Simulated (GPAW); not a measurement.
**GaP (honeycomb monolayer): changed settings of a GW run in GPAW**

A base run on GaP (honeycomb monolayer), then changed inputs.

Method: LDA and many-body steps on it, plane waves, in GPAW 26.7.0.

## (1) Starting point

The cell holds 2 atoms: 1 Ga and 1 P. Cell: a = 3.850 Å, b = 3.850 Å, c = 11.400 Å, α = 90.0°, β = 90.0°, γ = 120.0°. Vacuum lies along c.

Coordinates:

```
Ga P
1.0
     3.84993    0.00000    0.00000
    -1.92497    3.33414    0.00000
     0.00000    0.00000   11.40000
Ga P
1 1
Direct
  0.33333 0.66667 0.48097
  0.66667 0.33333 0.51903
```

The structure was relaxed with LDA. The runs that relaxed it are not among those shown.

## (2) Base

This step: GPAW 26.7.0; G0W0 on LDA, plane waves, PAW.

Now the one-shot GW correction: screening in the RPA, then the self-energy of the levels asked for.

Input file run.py:

```python
import json
import numpy as np
from gpaw.mpi import world
from gpaw.response.g0w0 import G0W0

gw = G0W0('full.gpw',
    filename='gw',
    kpts=[0, 6],
    bands=(2, 6),
    ecut=30,
    nbands=54,
    truncation='2D',
    integrate_gamma='sphere',
    q0_correction=True,
    frequencies={'type': 'nonlinear', 'domega0': 0.15, 'omega2': 15.0},
    eta=0.1,
    nblocksmax=True)
gw.calculate()
res = {mode: {k: v for k, v in r.items() if k != 'sigma_eskwn'}
       for mode, r in gw.all_results.items()}

if world.rank == 0:
    with open('result.json', 'w') as f:
        json.dump(res, f, default=lambda x: x.tolist())
```

Command:

```bash
$ mpirun -n 4 gpaw python run.py
```

Numbers of over 12 decimals in the logs are rounded to 6 here.

The program printed:

```text
Using integrator: PointIntegrator
NonLinearFrequencyDescriptor(from 0.000 to 40.868 eV, 129 points)
Nonperiodic BCs:  [False False  True]
Using integrator: PointIntegrator
NonLinearFrequencyDescriptor(from 0.000 to 40.868 eV, 129 points)
Nonperiodic BCs:  [False False  True]
Applying analytical 2D correction to W:
    Evaluating Gamma point contribution to W on a 13x13x1 grid
  ___  _ _ _
 |   || | | |
 | | || | | |
 |__ ||_____|
 |___|

BZ k-points: Symmetries present (total): 6

  [... matrices ...]
81 k-points: 9 x 9 x 1 Monkhorst-Pack grid
12 k-points in the irreducible part of the Brillouin zone
       k-points in crystal coordinates                weights
   0:     0.00000000    0.00000000    0.00000000          1/81
   1:     0.11111111    0.00000000    0.00000000          6/81
   2:     0.22222222   -0.11111111    0.00000000          6/81
   3:     0.22222222    0.00000000    0.00000000          6/81
   4:     0.33333333   -0.11111111    0.00000000         12/81
   5:     0.33333333    0.00000000    0.00000000          6/81
   6:     0.33333333    0.33333333    0.00000000          2/81
   7:     0.44444444   -0.22222222    0.00000000          6/81
   8:     0.44444444   -0.11111111    0.00000000         12/81
   9:     0.44444444    0.00000000    0.00000000          6/81
          ...
  11:     0.44444444    0.44444444    0.00000000          6/81

Distributing spins, k-points and bands (1 x 2 x 4) over 1 process
Number of blocks: 4

Quasi particle states:
k-points (IBZ indices): [0, 6]
Band range: (2, 6)
  [... matrices ...]
Computational parameters:
Plane wave cut-off: 30 eV
Number of bands: 54
Coulomb cutoff: 2D
Broadening: 0.1 eV

fxc modes: GW
Kernel: RPA
Using full-frequency real axis integration
Summing all q:

Calculating screened Coulomb potential
2D Coulomb truncation
NonLinearFrequencyDescriptor(from 0.000 to 40.868 eV, 129 points)
Removing empty qpoint cache files...

Calculating chi0 body with:
    Ground state adapter containing:
    Number of spins: 1
    Number of kpoints: 81
    Number of irreducible kpoints: 12
    Number of completely occupied states: 4
    Number of partially occupied states: 4
    Occupied states memory: 1.3671875 M / cpu

    Linear response parametrization:
    q_c: [0.0, 0.0, 0.0]
    Number of frequency points: 129
    Planewave cutoff: 30.0
    Number of bands: 54
    Number of planewaves: 53
    Broadening (eta): 0.1
    comm.size: 4
    kncomm.size: 1
    blockcomm.size: 4

    Memory estimate of potentially large arrays:
        chi0_wGG: 1.382298 M / cpu
Integrating chi0 body.

Symmetries of q_c:
    Direct symmetries (Uq -> q): 6
    Indirect symmetries (TUq -> q): 6
In total 12 allowed symmetries.

  [... matrices ...]
12 groups of equivalent kpoints. 85.185185% reduction.

Integral kind: spectral function
Integrating chi0 head and wings.

Symmetries of q_c:
    Direct symmetries (Uq -> q): 6
    Indirect symmetries (TUq -> q): 6
In total 12 allowed symmetries.

  [... matrices ...]
12 groups of equivalent kpoints. 85.185185% reduction.

Integral kind: spectral function wings

Calculating chi0 body with:
    Ground state adapter containing:
    Number of spins: 1
    Number of kpoints: 81
    Number of irreducible kpoints: 12
    Number of completely occupied states: 4
    Number of partially occupied states: 4
    Occupied states memory: 1.3671875 M / cpu

[... the further q-points ...]

Results:
f:      Occupation numbers
eps:     KS-eigenvalues [eV]
vxc:     KS vxc [eV]
exx:     Exact exchange [eV]
sigma:   Self-energies [eV]
dsigma:  Self-energy derivatives
Z:       Renormalization factors
qp:      QP-energies [eV]

k-point 0 (0): (0.000, 0.000, 0.000)                GW
band       f     eps     vxc     exx   sigma  dsigma       Z      qp
                                                                   GW
   2   1.000  -3.213 -15.063 -16.687   1.556  -0.337   0.748  -3.264
   3   1.000  -3.213 -15.063 -16.687   1.557  -0.337   0.748  -3.263
   4   0.000  -0.970 -14.580 -10.139  -2.361  -0.311   0.763   0.616
   5   0.000   0.946  -6.407  -3.288  -2.160  -0.280   0.782   1.695

k-point 1 (6): (0.333, 0.333, 0.000)                GW
band       f     eps     vxc     exx   sigma  dsigma       Z      qp
                                                                   GW
   2   1.000  -6.496 -12.522 -15.549   2.665  -0.503   0.665  -6.736
   3   1.000  -2.824 -12.539 -14.266   1.386  -0.385   0.722  -3.070
   4   0.000  -0.731 -10.514  -6.530  -2.396  -0.345   0.744   0.451
   5   0.000   2.778  -7.982  -3.900  -3.000  -0.303   0.768   3.608
```

Wall time 35 s (4 MPI ranks of Arm Neoverse V2, shared host); peak memory 1.5 GiB.

Numbers from this step:

| Quantity | Value |
| --- | --- |
| G0W0 gap on the points computed | 3.521 eV |
| least direct G0W0 gap on the computed points | 3.521 eV |
| Z at the valence top | 0.7223 |
| Z at the conduction bottom | 0.7438 |
| starting gap on the mesh | 1.854 eV |
| k of the valence top | 0.3333, 0.3333, 0 |
| k of the conduction bottom | 0.3333, 0.3333, 0 |

The gap on the mesh goes from 1.85 eV to 3.52 eV, a correction of +1.67 eV.

## (3) Unknown kernel

This step: G0W0 with a vertex from the B3LYP kernel on LDA, plane waves, PAW.

Edit run.py of step 2 so:

```diff
@@ -9,4 +9,4 @@
     bands=(2, 6),
-    ecut=30,
-    nbands=54,
+    ecut=40,
+    nbands=84,
     truncation='2D',
@@ -16,3 +16,4 @@
     eta=0.1,
-    nblocksmax=True)
+    nblocksmax=True,
+    xc='B3LYP')
 gw.calculate()
```

Command:

```bash
$ mpirun -n 4 gpaw python run.py
```

The program printed:

```text
Using integrator: PointIntegrator
NonLinearFrequencyDescriptor(from 0.000 to 53.527 eV, 145 points)
Nonperiodic BCs:  [False False  True]
Using integrator: PointIntegrator
NonLinearFrequencyDescriptor(from 0.000 to 53.527 eV, 145 points)
Nonperiodic BCs:  [False False  True]

--- the script ended with ---
AttributeError: 'XCFlags' object has no attribute 'xc'
```

Elapsed: 12 s, on 4 MPI ranks; peak memory 0.63 GiB.

The run stopped with an error after 12 s.

The program's words: AttributeError: 'XCFlags' object has no attribute 'xc'

The fault put into this input: unknown kernel.

## (4) The runs together

Times are wall times on 4 MPI ranks of Arm Neoverse V2, shared host, good to a factor of about two.

```csv
run,mesh,bands,screening cutoff (eV),DFT gap (eV),gap on the mesh (eV),direct (eV),time
base,9×9×1,54,30,1.854,3.521,3.521,35 s
```

## (5) Results

| Quantity | Value |
| --- | --- |
| base | 3.521 eV |
| known limits | not at the basis limit; no spin-orbit coupling |

**Reading.** Bands and cutoff are finite, so the gap is not at the basis limit. The miss can reach some tenths of an eV and take either sign; the mesh is an error of its own. These stock PAW sets were not made for GW; the filled d or f shell of Ga lies in the frozen core, which bears on start and correction. In the G0W0 run levels were corrected at 2 k points alone, so a gap called «on the mesh» is the least over those, and an edge elsewhere would be missed. Mesh or cutoff lie under what a gap needs, so these runs test behaviour and cost; their gaps are not to be quoted. The many-body steps are scalar-relativistic: spin-orbit coupling is not in them.

[Paths, hosts, dates, memory and timing lines, banners, echoed tables and standing remarks are left out of the program output.]

[Logs are printed without paths, hosts, clocks, repeated set-up lines and the standing remarks that a program may print on its own settings, such as how far it seeks lower states.]

[Runs of the session that timed out or met a known fault of the program may be left out.]

[Hosts, paths, dates, database ids (printed as entryN), source tags and the programs' standing remarks are cut or masked in the printed files.]
